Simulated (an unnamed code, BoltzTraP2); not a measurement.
# Carriers in NaTlI2 (invented, alpha-NaFeO2 type), part 2 of 3

Wanted: the gap, valleys, effective masses and constant-relaxation-time transport of NaTlI2 (invented, alpha-NaFeO2 type).

unnamed code; DFT LDA, scalar-relativistic, plane waves, PAW.

So far, gap on the ground-state mesh (eV): step 2 (a first look on a coarse mesh) 2.56; step 3 (relaxing cell and atoms, smearing width 0.02 eV) 2.32.

## (4) Relaxing the structure, k-mesh 9×9×9

This relaxation starts from the cell in which the run before ended, with a plane-wave basis chosen for that cell.

Input file input.yaml:

```yaml
crystal:
  lattice:
    - [2.2823597018, 1.3177209882, 7.6768347849]
    - [-2.2823597018, 1.3177209882, 7.6768347849]
    - [0.0, -2.6354419764, 7.6768347849]
  atoms:
    - { symbol: Na, position: [1.0, 0.0, 0.0] }
    - { symbol: Tl, position: [0.5, 0.5, 0.5] }
    - { symbol: I, position: [0.2582510346, 0.2582510346, 0.2582510346] }
    - { symbol: I, position: [0.7417489654, 0.7417489654, 0.7417489654] }
kpoints:
  mp_grid: { grid: [9, 9, 9] }
hamiltonian:
  xc: lda
scf:
  occupations: { method: gaussian, width: 0.02 }
output:
  forces: true
  stress: true
  eigenvalues: true
  write_density: true
  write_potential: true
  elf: true
  volumetric_format: npy
relax:
  adjacent_minimum: "off"
  f_tol: 0.005
  max_steps: 80
  cell: { stress_tol: 0.05 }
```

On the command line:

```sh
$ dft run input.yaml --threads 2 --pin off --max-ram 5120MiB --backend cpu --events-out ev --progress --plain --runs-dir out
```

Numbers of over 12 decimals in the logs are rounded to 6 here.

Output:

```text
[...]
Crystal: 4 atoms, lattice volume = 138.529 Å³
Basis set: ecut = 420 eV, 2749 PW (Γ), FFT grids on a1−a2, a2, −a2+a3
Bands: 34, of which v1, the nominal top of the filled ones, is band 28 counted from 1 (27 counted from 0)
Symmetry: 12 space group operations
[...]
k-points: 85 of 729
[...]
cell:  # Å, volume = 138.5291 Å³
    - [2.282360, 1.317721, 7.6768347849]
    - [-2.282360, 1.317721, 7.6768347849]
    - [0.0, -2.635442, 7.6768347849]
  atoms:
    - { symbol: Na, position: [1.000000, 5.551115123125783e-17, 0.0] }
    - { symbol: Tl, position: [0.5, 0.5, 0.500000] }
    - { symbol: I, position: [0.2582510346, 0.2582510346, 0.258251] }
    - { symbol: I, position: [0.741749, 0.741749, 0.741749] }
[key lines of the parts left out:]
SCF converged after 5 iterations
Free energy (F): -27328.503095 eV
Fermi energy:    6.450766 eV
P = ⅓ Tr σ = -0.0138 GPa (-0.138 kbar)
```

The job ended after 12 s (2 threads of Intel Xeon 6975P-C (Granite Rapids), shared host; peak memory 0.66 GiB).

Little changed from the start: no atom moved by 0.005 Å and no cell edge by 0.1 %.

Numbers from this step:

```yaml
free_energy: -27328.5031 eV
pressure: -0.01384 GPa
energy_per_atom: -6832.1258 eV
vbm_k: 0.4444, 0.4444, 0.4444
cbm_k: 0, 0.4444, 0.4444
gap_on_the_ground_state_mesh: 2.360 eV
direct_gap_on_the_ground_state_mesh: 2.416 eV
```

Between step 3 and this run (k-mesh 9×9×9) the value for the gap on the ground-state mesh moves from 2.32 eV to 2.36 eV.

## (5) Tighter thresholds

The runs that follow take small differences, which need a base closer to rest than an ordinary relaxation gives.

input.yaml, the sections that differ from step 4:

```yaml
scf:
  occupations: { method: fixed }
output:
  forces: true
  stress: true
  eigenvalues: true
relax:
  adjacent_minimum: "off"
  f_tol: 0.001
  max_steps: 60
  cell: { stress_tol: 0.01 }
# crystal, kpoints, hamiltonian: as in step 4
```

Output:

```text
[...]
Crystal: 4 atoms, lattice volume = 138.529 Å³
Basis set: ecut = 420 eV, 2749 PW (Γ), FFT grids on a1−a3, a2−a3, a3
Bands: 34, of which v1, the nominal top of the filled ones, is band 28 counted from 1 (27 counted from 0)
Symmetry: 12 space group operations
[...]
k-points: 85 of 729
[...]
cell:  # Å, volume = 138.4684 Å³
    - [2.281671, 1.317323, 7.678108]
    - [-2.281671, 1.317323, 7.678108]
    - [0, -2.634647, 7.678108]
  atoms:
    - { symbol: Na, position: [1.000000, -5.551115123125783e-17, 0.0] }
    - { symbol: Tl, position: [0.500000, 0.500000, 0.500000] }
    - { symbol: I, position: [0.258232, 0.258232, 0.258232] }
    - { symbol: I, position: [0.741768, 0.741768, 0.741768] }
[key lines of the parts left out:]
SCF converged after 6 iterations
Free energy (F): -27328.503103 eV
Fermi energy:    5.276649 eV
P = ⅓ Tr σ = -0.0040 GPa (-0.040 kbar)
```

It took 16 s on 2 threads; peak memory 0.66 GiB; 32 s of CPU time.

Little changed from the start: no atom moved by 0.005 Å and no cell edge by 0.1 %.

Numbers from this step:

| Property | Result |
| --- | --- |
| pressure | -0.004000 GPa |
| volume per atom | 34.62 Å³ |
| gap on the ground-state mesh | 2.359 eV |
| direct gap on the ground-state mesh | 2.417 eV |

## (6) Bands over the whole zone

A mesh of 18×18×18 points at fixed density shows where the extrema lie and feeds the interpolation.

Input file input.yaml:

```yaml
crystal:
  lattice:
    - [2.2816708068, 1.3173232545, 7.6781080485]
    - [-2.2816708068, 1.3173232545, 7.6781080485]
    - [0.0, -2.634646509, 7.6781080485]
  atoms:
    - { symbol: Na, position: [1.0, 0.0, 0.0] }
    - { symbol: Tl, position: [0.5, 0.5, 0.5] }
    - { symbol: I, position: [0.2582318523, 0.2582318523, 0.2582318523] }
    - { symbol: I, position: [0.7417681477, 0.7417681477, 0.7417681477] }
kpoints:
  mp_grid: { grid: [9, 9, 9] }
  band_path:
    path:
      - [[0.0, 0.0, 0.0], [0.5, 0.5, 0.5], [0.81370945, 0.18629055, 0.5]]
      - [[0.5, -0.18629055, 0.18629055], [0.5, 0.0, 0.0], [0.0, 0.0, 0.0], [0.34314528, -0.34314528, 0.0]]
      - [[0.65685472, 0.0, 0.34314528], [0.5, 0.0, 0.5], [0.0, 0.0, 0.0]]
    npoints: 8
hamiltonian:
  xc: lda
scf:
  occupations: { method: gaussian, width: 0.01 }
  n_extra_bands: 10
output:
  eigenvalues: true
  boltztrap: { nscf_kmesh: [18, 18, 18] }
checkpoint:
  read: start.run
  write: ck
  compress: false
  write_wavefunctions: false
  write_every: 100000
```

Output:

```text
[...]
Crystal: 4 atoms, lattice volume = 138.468 Å³
Basis set: ecut = 420 eV, 2749 PW (Γ), FFT grids on a1−a3, a2−a3, a3
Bands: 38, of which v1, the nominal top of the filled ones, is band 28 counted from 1 (27 counted from 0)
Symmetry: 12 space group operations
[...]
k-points: 85 of 729
[...]
SCF iter   3: F=-27328.503103 eV  HF=-27328.503103 eV  |F-HF|=2.91e-11  |Δ(HF+E_count)|=  4.73e-11  Δρ=2.54e-7  dr2=4.91e-11  ethr=1.00e-12  ⟨swp⟩=1.0  Hψ=6800  notcnv=0
SCF 1 converged in 3 iterations: F = -27328.503103 eV  dr2 = 4.91e-11
[...]
NSCF: frozen V_eff on 59 k-points
[...]
SCF converged after 3 iterations
Free energy (F): -27328.503103 eV
[...]
Internal energy: -27328.503103 eV  (E = F + TS)
E sigma→0 (E₀):  -27328.503103 eV
Fermi energy:    6.455957 eV
[...]
--- Band table (eV; the first three rows and the last of 85) ---
  k-point 0: bands = [... 24 lower, 3.9829, 3.9829, 4.0830, 4.0830, 8.0661, 9.4863, 9.4863, 10.1165, ... 6 higher]
  k-point 1: bands = [... 24 lower, 3.9211, 3.9927, 4.0235, 4.5812, 8.3696, 8.8431, 9.5602, 10.8249, ... 6 higher]
  k-point 2: bands = [... 24 lower, 3.7751, 3.8793, 3.8944, 4.7882, 8.3904, 8.9362, 9.6816, 10.8522, ... 6 higher]
  k-point 84: bands = [... 24 lower, 3.7852, 3.9129, 4.1699, 5.1723, 8.1025, 9.3569, 9.6306, 10.3404, ... 6 higher]
```

Run time: 30 s. Hardware: 2 threads; peak memory 1.5 GiB.

Electronic bands along the path, in eV, zero at the Fermi level of the run; v1 is the highest filled band, c1 the lowest empty one:

```csv
point,v4,v3,v2,v1,c1,c2,c3,c4
Γ,-2.47,-2.47,-2.37,-2.37,1.61,3.03,3.03,3.66
halfway,-2.54,-2.30,-2.30,-1.65,1.44,3.09,3.09,3.70
T,-2.58,-2.26,-2.26,-1.15,1.22,3.17,3.17,3.64
halfway,-3.07,-2.85,-2.65,-1.88,2.38,2.53,2.77,4.20
H2,-3.81,-3.00,-3.00,-2.08,1.75,2.31,3.35,4.63
jump to H0,-3.81,-3.00,-3.00,-2.08,1.75,2.31,3.35,4.63
halfway,-3.60,-3.28,-3.00,-1.76,2.14,2.59,2.66,4.56
L,-3.52,-2.94,-2.84,-2.00,1.79,2.39,3.24,3.88
halfway,-2.72,-2.62,-2.61,-1.69,1.92,2.52,3.24,4.30
Γ,-2.47,-2.47,-2.37,-2.37,1.61,3.03,3.03,3.66
halfway,-3.14,-2.93,-2.36,-1.58,1.85,2.73,3.06,4.44
S0,-3.62,-3.19,-2.90,-2.03,1.86,2.21,3.35,4.61
jump to S2,-3.62,-3.19,-2.90,-2.03,1.86,2.21,3.35,4.61
halfway,-3.30,-2.85,-2.68,-2.45,1.57,2.25,3.09,3.78
F,-3.23,-2.96,-2.50,-2.47,1.16,2.81,2.81,3.22
halfway,-2.90,-2.48,-2.41,-1.73,1.49,2.78,3.15,4.25
Γ,-2.47,-2.47,-2.37,-2.37,1.61,3.03,3.03,3.66
```

On this path the gap is indirect, 2.31 eV, with the valence top at T and the conduction bottom at F. The least direct gap is 2.37 eV.

## (7) Search between mesh points

An extremum need not lie on a mesh point. Small steps around each candidate give slope and curvature, and a Newton step moves towards the true extremum.

input.yaml, the sections that differ from step 6:

```yaml
kpoints:
  mp_grid: { grid: [9, 9, 9] }
output:
  eigenvalues: true
  eigenstates:
    kpoints:
      - [0.0, 0.166666667, -0.166666667]
      - [0.016271834, 0.150394832, -0.166666667]
      - [0.009394548, 0.176061215, -0.185455762]
      - [0.05475676, 0.221423427, -0.111909906]
      - [0.018148873, 0.161803691, -0.179952564]
      - [0.004862976, 0.148517794, -0.15338077]
      - [0.050224801, 0.193879619, -0.12794779]
      - [-0.027212952, 0.116441866, -0.205385543]
      - [0.045361825, 0.212028492, -0.141233687]
      - [-0.032075928, 0.134590739, -0.21867144]
      - [-0.016271834, 0.182938501, -0.166666667]
      - [-0.009394548, 0.157272119, -0.147877571]
      - [-0.05475676, 0.111909906, -0.221423427]
      - [-0.018148873, 0.171529642, -0.15338077]
      - [-0.004862976, 0.18481554, -0.179952564]
      - [-0.050224801, 0.139453714, -0.205385543]
      - [0.027212952, 0.216891468, -0.12794779]
      - [-0.045361825, 0.121304842, -0.192099646]
      - [0.032075928, 0.198742595, -0.114661893]
# crystal, hamiltonian, scf, checkpoint: as in step 6
```

Output:

```text
[...]
Crystal: 4 atoms, lattice volume = 138.468 Å³
Basis set: ecut = 420 eV, 2749 PW (Γ), FFT grids on a1−a3, a2−a3, a3
Bands: 38, of which v1, the nominal top of the filled ones, is band 28 counted from 1 (27 counted from 0)
Symmetry: 12 space group operations
[...]
k-points: 85 of 729
[...]
SCF iter   3: F=-27328.503103 eV  HF=-27328.503103 eV  |F-HF|=2.91e-11  |Δ(HF+E_count)|=  4.73e-11  Δρ=2.54e-7  dr2=4.91e-11  ethr=1.00e-12  ⟨swp⟩=1.0  Hψ=6800  notcnv=0
SCF 1 converged in 3 iterations: F = -27328.503103 eV  dr2 = 4.91e-11
[...]
SCF converged after 3 iterations
Free energy (F): -27328.503103 eV
[...]
Internal energy: -27328.503103 eV  (E = F + TS)
E sigma→0 (E₀):  -27328.503103 eV
Fermi energy:    6.455957 eV
[...]
--- Band table (eV; the first three rows and the last of 85) ---
  k-point 0: bands = [... 24 lower, 3.9829, 3.9829, 4.0830, 4.0830, 8.0661, 9.4863, 9.4863, 10.1165, ... 6 higher]
  k-point 1: bands = [... 24 lower, 3.9211, 3.9927, 4.0235, 4.5812, 8.3696, 8.8431, 9.5602, 10.8249, ... 6 higher]
  k-point 2: bands = [... 24 lower, 3.7751, 3.8793, 3.8944, 4.7882, 8.3904, 8.9362, 9.6816, 10.8522, ... 6 higher]
  k-point 84: bands = [... 24 lower, 3.7852, 3.9129, 4.1699, 5.1723, 8.1025, 9.3569, 9.6306, 10.3404, ... 6 higher]
```

It took 6 s on 2 threads; peak memory 0.64 GiB.

## (8) Locating the extrema

input.yaml, the sections that differ from step 7:

```yaml
output:
  eigenvalues: true
  eigenstates:
    kpoints:
      - [0.0, 0.164636594, -0.164636594]
      - [0.005423945, 0.159212649, -0.164636594]
      - [0.003131516, 0.16776811, -0.170899626]
      - [0.018252253, 0.182888847, -0.146384341]
      - [0.006049624, 0.163015602, -0.169065226]
      - [0.001620992, 0.15858697, -0.160207962]
      - [0.0167416, 0.173707578, -0.151730302]
      - [-0.009070984, 0.147894994, -0.177542886]
      - [0.015120608, 0.179757202, -0.156158934]
      - [-0.010691976, 0.153944618, -0.181971518]
      - [-0.005423945, 0.170060539, -0.164636594]
      - [-0.003131516, 0.161505078, -0.158373562]
      - [-0.018252253, 0.146384341, -0.182888847]
      - [-0.006049624, 0.166257586, -0.160207962]
      - [-0.001620992, 0.170686218, -0.169065226]
      - [-0.0167416, 0.15556561, -0.177542886]
      - [0.009070984, 0.181378194, -0.151730302]
      - [-0.015120608, 0.149515986, -0.173114254]
      - [0.010691976, 0.17532857, -0.147301669]
# crystal, kpoints, hamiltonian, scf, checkpoint: as in step 7
```

Output:

```text
[...]
Crystal: 4 atoms, lattice volume = 138.468 Å³
Basis set: ecut = 420 eV, 2749 PW (Γ), FFT grids on a1−a3, a2−a3, a3
Bands: 38, of which v1, the nominal top of the filled ones, is band 28 counted from 1 (27 counted from 0)
Symmetry: 12 space group operations
[...]
k-points: 85 of 729
[...]
--- Band table (eV; the first three rows and the last of 85) ---
  k-point 0: bands = [... 24 lower, 3.9829, 3.9829, 4.0830, 4.0830, 8.0661, 9.4863, 9.4863, 10.1165, ... 6 higher]
  k-point 1: bands = [... 24 lower, 3.9211, 3.9927, 4.0235, 4.5812, 8.3696, 8.8431, 9.5602, 10.8249, ... 6 higher]
  k-point 2: bands = [... 24 lower, 3.7751, 3.8793, 3.8944, 4.7882, 8.3904, 8.9362, 9.6816, 10.8522, ... 6 higher]
  k-point 84: bands = [... 24 lower, 3.7852, 3.9129, 4.1699, 5.1723, 8.1025, 9.3569, 9.6306, 10.3404, ... 6 higher]
[key lines of the parts left out:]
SCF converged after 3 iterations
Free energy (F): -27328.503103 eV
Fermi energy:    6.455957 eV
```

Wall time 5.8 s (2 threads); peak memory 0.64 GiB; 11 s of CPU time.

## (9) Curvature at the band edges

The curvature is taken from levels at small steps around each extremum, in 13 directions and at two step lengths.

input.yaml, the sections that differ from step 8:

```yaml
output:
  eigenvalues: true
  eigenstates:
    kpoints:
      - [0.0, -0.5, -0.5]
      - [0.002905113, -0.502905113, -0.5]
      - [0.001677268, -0.498322732, -0.503354536]
      - [0.009776071, -0.490223929, -0.490223929]
      - [0.003240233, -0.500868218, -0.502372015]
      - [0.000868218, -0.503240233, -0.497627985]
      - [0.008966951, -0.4951415, -0.493087274]
      - [-0.0048585, -0.508966951, -0.506912726]
      [... 257 more points cut here ...]
# crystal, kpoints, hamiltonian, scf, checkpoint: as in step 8
```

Output:

```text
[...]
Crystal: 4 atoms, lattice volume = 138.468 Å³
Basis set: ecut = 420 eV, 2749 PW (Γ), FFT grids on a1−a3, a2−a3, a3
Bands: 38, of which v1, the nominal top of the filled ones, is band 28 counted from 1 (27 counted from 0)
Symmetry: 12 space group operations
[...]
k-points: 85 of 729
[...]
SCF iter   3: F=-27328.503103 eV  HF=-27328.503103 eV  |F-HF|=2.91e-11  |Δ(HF+E_count)|=  4.73e-11  Δρ=2.54e-7  dr2=4.91e-11  ethr=1.00e-12  ⟨swp⟩=1.0  Hψ=6800  notcnv=0
SCF 1 converged in 3 iterations: F = -27328.503103 eV  dr2 = 4.91e-11
[...]
SCF converged after 3 iterations
Free energy (F): -27328.503103 eV
[...]
Internal energy: -27328.503103 eV  (E = F + TS)
E sigma→0 (E₀):  -27328.503103 eV
Fermi energy:    6.455957 eV
[...]
--- Band table (eV; the first three rows and the last of 85) ---
  k-point 0: bands = [... 24 lower, 3.9829, 3.9829, 4.0830, 4.0830, 8.0661, 9.4863, 9.4863, 10.1165, ... 6 higher]
  k-point 1: bands = [... 24 lower, 3.9211, 3.9927, 4.0235, 4.5812, 8.3696, 8.8431, 9.5602, 10.8249, ... 6 higher]
  k-point 2: bands = [... 24 lower, 3.7751, 3.8793, 3.8944, 4.7882, 8.3904, 8.9362, 9.6816, 10.8522, ... 6 higher]
  k-point 84: bands = [... 24 lower, 3.7852, 3.9129, 4.1699, 5.1723, 8.1025, 9.3569, 9.6306, 10.3404, ... 6 higher]
```

The job ended after 17 s (2 threads; peak memory 0.88 GiB).

Numbers from this step:

```yaml
gap: 2.314 eV
least_direct_gap_at_the_extrema: 2.373 eV
```

Principal masses from central differences at 0.008 and 0.03 1/Å; none where several bands meet, where no mass tensor could be fitted or where the gap at the point is too small for a parabola. Band extrema:

```csv
band,point,k1,k2,k3,valleys in the zone,degeneracy,E - E_VBM (eV),direct gap there (eV),m1 (m_e),m2 (m_e),m3 (m_e),DOS mass of one valley (m_e),conductivity mass (m_e),non-parabolicity (1/eV)
conduction,F,0,-0.5,-0.5,3,1,2.314,3.632,0.253,0.343,2.11,0.568,0.408,-
conduction,T,-0.5,-0.5,-0.5,1,1,2.373,2.373,0.237,0.237,0.534,0.311,0.291,-
conduction,L,0,0,-0.5,3,1,2.944,3.788,0.265,0.646,0.978,0.551,0.473,-
valence,T,-0.5,-0.5,-0.5,1,1,0,2.373,0.272,1.02,1.02,0.659,0.533,-
valence,Γ-S_0 0.48,0,0.1654,-0.1654,6,1,-0.4304,3.429,0.581,0.946,1.42,0.92,0.861,-
```

Cartesian directions of the cell. Directional masses, by row:

```csv
band,point,branch from the edge,offset from the edge (eV),m along 100 (m_e),m along 010 (m_e),m along 001 (m_e),m along 110 (m_e),m along 101 (m_e),m along 011 (m_e),m along 111 (m_e)
conduction,F,1,0,0.714,0.415,0.283,0.969,0.29,0.282,0.345
conduction,T,1,0,0.237,0.237,0.534,0.237,0.328,0.328,0.291
conduction,L,1,0,0.266,0.959,0.661,0.416,0.376,0.719,0.458
valence,T,1,0,1.02,1.02,0.272,1.02,0.43,0.43,0.534
valence,Γ-S_0 0.48,1,0,0.737,1.08,0.831,0.659,0.659,0.836,0.6
```

Band alignment, in eV, zero at the valence-band maximum:

```csv
,energy (eV)
conduction F,2.31
conduction T,2.37
conduction L,2.94
valence T,0.00
valence Γ-S_0 0.48,-0.43
```

The refined gap is 2.314 eV, 44 meV under the value on the ground-state mesh, which misses an extremum. Spin–orbit coupling is left out, and with these heavy atoms it can move the edges and change the masses.

(Part 2 of 3 ends here.)

[Launcher and loader lines and one remark on files are left out of these logs.]

[Logs are printed without paths, hosts, clocks, repeated set-up lines and the standing remarks that a program may print on its own settings, such as how far it seeks lower states.]

[Hosts, paths, dates, database ids (printed as entryN), source tags and the programs' standing remarks are cut or masked in the printed files.]
